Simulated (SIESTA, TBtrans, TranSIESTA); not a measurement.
# 2 layers of 2H-MoTe2 between Pb(111) leads, the lead typed as fcc (relaxed at zero bias, lead layers held): electron transport, part 2 of 6

A study of how the conductance of 2 layers of 2H-MoTe2 between Pb(111) leads, the lead typed as fcc (relaxed at zero bias, lead layers held) changes with the level of theory. The current runs along the third cell vector; the first and last atoms are layers of the leads.

SIESTA 5.4.2, TranSIESTA 5.4.2 and TBtrans 5.4.2; PBE, numerical atomic orbitals (DZP), PseudoDojo norm-conserving files converted to PSML; other levels are named step by step (the session's first sound run).

So far. Step 2 (Relaxing the channel): The path lists 13 of the run's 14 geometries; the energy of the last one is missing from the table. From the first geometry to the last the energy changes by -0.132 eV. Step 3 (One principal layer of the lead): SIESTA lists orbital radii in bohr. The longest on the lead's atoms, 7.64 bohr, is 4.04 Å, so two such orbitals overlap up to 8.09 Å; the nearest atoms of layers two apart are 11.80 Å apart.

## (4) The junction at zero bias, case PBE, DZP

This step: PBE, numerical atomic orbitals (DZP), PseudoDojo norm-conserving files converted to PSML; open system by non-equilibrium Green functions (TranSIESTA 5.4.2).

System of this step: 2 layers of 2H-MoTe2 between Pb(111) leads, the lead typed as fcc as built, then relaxed. The cell holds 19 atoms: 13 Pb, 4 Te and 2 Mo. Its edges and angles: a = 3.557 Å, b = 3.557 Å, c = 50.989 Å, α = 90.0°, β = 90.0°, γ = 60.0°. Regions: left electrode layer, 3 atoms (3 Pb); scattering region, 13 atoms (7 Pb, 4 Te and 2 Mo); right electrode layer, 3 atoms (3 Pb). The structure's axis is c.

Now the junction itself. A periodic cycle gives a start, then the density is found from Green functions with open boundaries, summed on a complex contour that starts below the deepest valence shell.

Contents of DEV.fdf:

```
SystemLabel DEV
NumberOfAtoms 19
NumberOfSpecies 3
%block ChemicalSpeciesLabel
  1 82 Pb
  2 52 Te
  3 42 Mo
%endblock ChemicalSpeciesLabel
LatticeConstant 1.0 Ang
%block LatticeVectors
  3.556747 0.000000 0.000000
  1.778374 3.080233 0.000000
  0.000000 0.000000 50.988862
%endblock LatticeVectors
AtomicCoordinatesFormat Ang
%block AtomicCoordinatesAndAtomicSpecies
  0.000000 0.000000 1.452036 1
  1.778374 1.026744 4.356108 1
  3.556747 2.053489 7.260180 1
  -0.000000 0.000001 10.132516 1
  1.778373 1.026744 12.981368 1
  3.556746 2.053487 15.762594 1
  0.000013 -0.000008 18.842474 2
  1.778365 1.026726 20.670051 3
  0.000000 -0.000015 22.490302 2
  1.778342 1.026725 25.599525 2
  0.000011 0.000007 27.419048 3
  1.778369 1.026742 29.246797 2
  3.556748 2.053489 32.323790 1
  0.000001 0.000000 35.107317 1
  1.778374 1.026744 37.957495 1
  3.556748 2.053489 40.848150 1
  0.000000 0.000000 43.728683 1
  1.778374 1.026744 46.632754 1
  3.556747 2.053489 49.536826 1
%endblock AtomicCoordinatesAndAtomicSpecies
XC.Functional GGA
XC.Authors PBE
PAO.BasisSize DZP
PAO.EnergyShift 0.01 Ry
PAO.SplitNorm 0.15
Mesh.Cutoff 300 Ry
ElectronicTemperature 300 K
Spin non-polarized
MaxSCFIterations 200
SCF.MustConverge true
SCF.DM.Tolerance 0.002
SCF.H.Tolerance 0.03 eV
TS.SCF.DM.Tolerance 0.0001
TS.SCF.H.Tolerance 2.205e-04 Ry
SCF.Mixer.Method Pulay
SCF.Mixer.Weight 0.05
SCF.Mixer.History 10
WriteMullikenPop 1
%block kgrid.MonkhorstPack
  8 0 0 0.0
  0 8 0 0.0
  0 0 2 0.0
%endblock kgrid.MonkhorstPack
%block TS.Elecs
  Left
  Right
%endblock TS.Elecs
%block TS.Elec.Left
  HS ELEC.TSHS
  DM-init bulk
  chemical-potential Left
  semi-inf-direction -A3
  electrode-position 1
  bulk true
  Eta 0.0001 eV
  Out-of-core true
  tbt.Out-of-core false
%endblock TS.Elec.Left
%block TS.Elec.Right
  HS ELEC.TSHS
  DM-init bulk
  chemical-potential Right
  semi-inf-direction +A3
  electrode-position end -1
  bulk true
  Eta 0.0001 eV
  Out-of-core true
  tbt.Out-of-core false
%endblock TS.Elec.Right
%block TS.ChemPots
  Left
  Right
%endblock TS.ChemPots
%block TS.ChemPot.Left
  mu V/2
  contour.eq
    begin
      C-Left
      T-Left
    end
%endblock TS.ChemPot.Left
%block TS.Contour.C-Left
  part circle
  from -80.0 eV + V/2 to -10 kT + V/2
  points 40
  method g-legendre
%endblock TS.Contour.C-Left
%block TS.Contour.T-Left
  part tail
  from prev to inf
  points 10
  method g-fermi
%endblock TS.Contour.T-Left
%block TS.ChemPot.Right
  mu -V/2
  contour.eq
    begin
      C-Right
      T-Right
    end
%endblock TS.ChemPot.Right
%block TS.Contour.C-Right
  part circle
  from -80.0 eV - V/2 to -10 kT - V/2
  points 40
  method g-legendre
%endblock TS.Contour.C-Right
%block TS.Contour.T-Right
  part tail
  from prev to inf
  points 10
  method g-fermi
%endblock TS.Contour.T-Right
TS.Elecs.Neglect.Principal true
TS.Contours.Eq.Pole 2.5 eV
%block TS.Contours.nEq
  neq
%endblock TS.Contours.nEq
%block TS.Contour.nEq.neq
  part line
  from -|V|/2 - 5 kT to |V|/2 + 5 kT
  delta 0.02 eV
  method mid-rule
%endblock TS.Contour.nEq.neq
Diag.ParallelOverK true
SaveElectrostaticPotential true
DM.UseSaveDM true
SolutionMethod transiesta
TS.Voltage 0 eV
TS.SCF.dQ.Converge false
TS.Contours.nEq.Eta 0.005 eV
```

Command:

```
> OMP_NUM_THREADS=1 mpirun -n 4 siesta DEV.fdf > dzp.scf0.out
```

What it wrote:

```text
[set-up: chosen lines alone; mixer, timer, moment and ruler lines and repeats of a warning are left out throughout]
                           *  WELCOME TO SIESTA  *
reinit: Reading from file DEV.fdf
reinit: System Label: DEV
Semicore shell(s) with 10 electrons included in the valence for Pb
Semicore shell(s) with 10 electrons included in the valence for Te
Semicore shell(s) with  8 electrons included in the valence for Mo
# WARNING: This information might be incomplete!
siesta: System type = bulk
initatomlists: Number of atoms, orbitals, and projectors:     19   344   342
redata: Spin configuration                          = none
redata: Mesh Cutoff                                 =   300.0000 Ry
redata: Max. number of SCF Iter                     =      200
Total number of electrons:   274.000000
siesta: k-grid: Number of k-points = 77
Electrode: Left has very few k-points in the semi-infinite direction, at least 20 is recommended.
ts: Voltage                                         =    0.0000 Volts
ts: Electronic temperature                          =  300.000000 K
ts: Solution method                                 =    BTD
ts:           >> Electrodes <<
ts: >> Left
ts:   Semi-infinite direction for electrode         = negative wrt. E3
ts:   Chemical shift                                =    0.000000 eV
ts:   Electronic temperature                        =  300.000000 K
ts:   Bulk H, S in electrode region                 =    T
ts: >> Right
ts:   Semi-infinite direction for electrode         = positive wrt. E3
ts:   Chemical shift                                =    0.000000 eV
ts:   Electronic temperature                        =  300.000000 K
ts:   Bulk H, S in electrode region                 =    T
ts:            >> Residual contour <<
ts:    Number of poles                              =   16
ts:          >> Equilibrium contour <<
 Left principal cell is perfect!
 Right principal cell is perfect!
Attempting to read DM, EDM from TSDE file... Failed...
Attempting to read DM from file... Failed...
transiesta: Initialization run using siesta
InitMesh: MESH = 36 x 36 x 540 = 699840
InitMesh: Mesh cutoff (required, used) =   300.000   309.984 Ry
[...]
iscf     Eharris(eV)        E_KS(eV)     FreeEng(eV)     dDmax    Ef(eV) dHmax(eV)
   scf:    1   -39822.587191   -40016.868271   -40016.888617  0.664986 -2.726195160.748867
   scf:    2    -8834.927280   -30235.806796   -30235.838066  1.712613 -6.442720**********
   scf:    3   -39673.870669   -40101.616225   -40101.643588  1.491144 -2.742170 54.545211
   scf:    4   -40108.483727   -40106.103595   -40106.131684  0.050669 -2.917076 49.827110
   scf:    5   -40120.612393   -40115.234594   -40115.262776  0.095563 -3.031650 20.391968
   scf:    6   -40116.290411   -40116.413841   -40116.441815  0.039456 -3.067743 14.636106
   scf:    7   -40118.698338   -40118.306690   -40118.333742  0.055645 -3.112940  3.414359
   scf:    8   -40112.208471   -40116.806286   -40116.834153  0.086701 -3.217767 30.094686
   scf:    9   -40120.413536   -40119.439524   -40119.466463  0.062880 -3.333478 10.516986
   scf:   10   -40120.110506   -40119.810655   -40119.837442  0.036595 -3.448278  7.675757
   scf:   11   -40119.530245   -40119.886307   -40119.912478  0.032160 -3.542960  4.964237
   scf:   12   -40120.171279   -40120.090341   -40120.117054  0.018729 -3.558965  0.963452
[... 108 further cycles ...]
ts-scf:  102   -43386.013944   -43386.038247   -43386.038247  0.001659 -3.619297  0.027867
ts-q:         D        E1        C1        E2        C2         dQ
ts-q:   189.487    41.447     0.528    41.447     0.543  0.556E-02
ts-scf:  103   -43386.032614   -43386.035384   -43386.035384  0.000486 -3.619297  0.013617
ts-q:   189.487    41.447     0.528    41.447     0.543  0.535E-02
ts-scf:  104   -43386.032575   -43386.034031   -43386.034031  0.000280 -3.619297  0.021205
ts-q:   189.487    41.447     0.528    41.447     0.544  0.570E-02
ts-scf:  105   -43386.037964   -43386.035911   -43386.035911  0.000309 -3.619297  0.011369
ts-q:   189.487    41.447     0.528    41.447     0.543  0.571E-02
ts-scf:  106   -43386.032401   -43386.034154   -43386.034154  0.000296 -3.619297  0.007599
ts-q:   189.488    41.447     0.528    41.447     0.543  0.566E-02
ts-scf:  107   -43386.029816   -43386.031996   -43386.031996  0.000808 -3.619297  0.013413
ts-q:   189.488    41.447     0.527    41.447     0.543  0.571E-02
ts-scf:  108   -43386.025497   -43386.028736   -43386.028736  0.000799 -3.619297  0.007818
ts-q:   189.488    41.447     0.527    41.447     0.543  0.578E-02
ts-scf:  109   -43386.030667   -43386.029683   -43386.029683  0.000118 -3.619297  0.004484
ts-q:   189.488    41.447     0.528    41.447     0.543  0.582E-02
ts-scf:  110   -43386.036433   -43386.033049   -43386.033049  0.000352 -3.619297  0.003435
ts-q:   189.488    41.447     0.528    41.447     0.543  0.581E-02
ts-scf:  111   -43386.038739   -43386.035896   -43386.035896  0.000444 -3.619297  0.003073
ts-q:   189.488    41.447     0.528    41.447     0.543  0.579E-02
ts-scf:  112   -43386.034627   -43386.035267   -43386.035267  0.000165 -3.619297  0.002508
ts-q:   189.488    41.447     0.528    41.447     0.543  0.578E-02
ts-scf:  113   -43386.035695   -43386.035482   -43386.035482  0.000027 -3.619297  0.001612
SCF Convergence by DM+H criterion
max |DM_out - DM_in|         :     0.0000265743
max |H_out - H_in|      (eV) :     0.0016124796
     Q(TS) - Q(dev)          :     0.0057816994
SCF cycle converged after 113 iterations
[...]
siesta: E_KS(eV) =           -40120.0102
[...]
Max    0.245206    constrained
[...]
Max    0.245206    constrained
[...]
transiesta: Charge distribution, target =    274.00000
Total charge                  [Q]  :    274.00578
Device                        [D]  :    189.48754
Left                          [E1] :    41.44725
Left                 / device [C1] :     0.52755
Right                         [E2] :    41.44725
Right                / device [C2] :     0.54344
Other                         [O]  :      0.55275
Excess charge                [dQ]  :  5.78170E-03
[...]
siesta: Final energy (eV):
siesta:  Band Struct. =   -5862.363953
siesta:       Kinetic =   19534.400570
siesta:       Hartree =   22206.666011
siesta:         Edftu =       0.000000
siesta:       Eso     =       0.000000
siesta:    Ext. field =       0.000000
siesta:         Exch. =   -9653.228510
siesta:         Corr. =    -647.633747
siesta:     Bulk bias =       0.000000
siesta:   Exch.-corr. =  -10300.862257
siesta:  Ion-electron =  -63582.420571
siesta:       Ion-ion =   -7977.793977
siesta:       Ekinion =       0.000000
siesta: D3 dispersion =       0.000000
siesta:         Total =  -40120.010224
ts:         E-dN  =       0.000000
ts:     Band Stru =   -4407.637333
ts:       Kinetic =   13937.185568
ts:      Ion-elec =  -61251.230827
ts:         Total =  -43386.035482
siesta:         Fermi =      -3.619297
siesta: Atomic forces (eV/Ang):
siesta:      1   -0.000000   -0.000000   -0.001321
siesta:      2   -0.000000    0.000001   -0.086198
siesta:      3    0.000000   -0.000002    0.138268
siesta:      4   -0.000001   -0.000000   -0.245206
siesta:      5   -0.000000    0.000000    0.007080
siesta:      6   -0.000001    0.000001   -0.028400
siesta:      7   -0.000082   -0.000031    0.017423
siesta:      8    0.000071    0.000008    0.004336
siesta:      9   -0.000007    0.000021   -0.044193
siesta:     10    0.000260    0.000160    0.028308
siesta:     11   -0.000299   -0.000188    0.001318
siesta:     12    0.000053    0.000033   -0.015428
siesta:     13    0.000001    0.000000    0.033878
siesta:     14   -0.000000    0.000000   -0.007409
siesta:     15    0.000000    0.000000    0.022843
siesta:     16    0.000001   -0.000000    0.196955
siesta:     17   -0.000000    0.000000   -0.070591
siesta:     18   -0.000001    0.000000    0.040542
siesta:     19    0.000001   -0.000000   -0.000372
siesta: ----------------------------------------
siesta:    Tot   -0.000005    0.000003   -0.008166
[...]
WARNING: BASIS_ENTHALPY and BASIS_HARRIS_ENTHALPY files are deprecated. They will be removed in future releases.
[...]
Mulliken Atomic Populations:
Atom #   charge [q] valence [e]  Species
     1    -0.000000   14.000000  Pb
     2     0.000972   13.999028  Pb
     3     0.011629   13.988371  Pb
     4    -0.009970   14.009970  Pb
     5    -0.009575   14.009575  Pb
     6    -0.111823   14.111823  Pb
     7     0.143883   15.856117  Te
     8    -0.069358   14.069358  Mo
     9     0.041442   15.958558  Te
    10     0.041382   15.958618  Te
    11    -0.069342   14.069342  Mo
    12     0.144028   15.855972  Te
    13    -0.112449   14.112449  Pb
    14    -0.007329   14.007329  Pb
    15     0.002116   13.997884  Pb
    16    -0.006042   14.006042  Pb
    17     0.004219   13.995781  Pb
    18     0.000434   13.999566  Pb
    19     0.000000   14.000000  Pb
--------------------
 Total    -0.005782
[...]
Job completed
Job completed
```

Wall time 9.7 min (4 MPI ranks of Arm Neoverse V1, shared host); peak memory 1.2 GiB.

This step gave:

- orbitals: 344
- excess charge of the open region: 0.00578 e

The open region is not held to a fixed charge; it ends 0.0058 electron over neutrality, which is small.

[end of part 2 of 6]

[Logs are printed without paths, hosts, clocks, repeated set-up lines and the standing remarks that a program may print on its own settings, such as how far it seeks lower states.]

[Hosts, paths, dates, database ids (printed as entryN), source tags and the programs' standing remarks are cut or masked in the printed files.]

[The hand estimate by Mott's formula is printed only where it lies within 25 % of the full integral.]
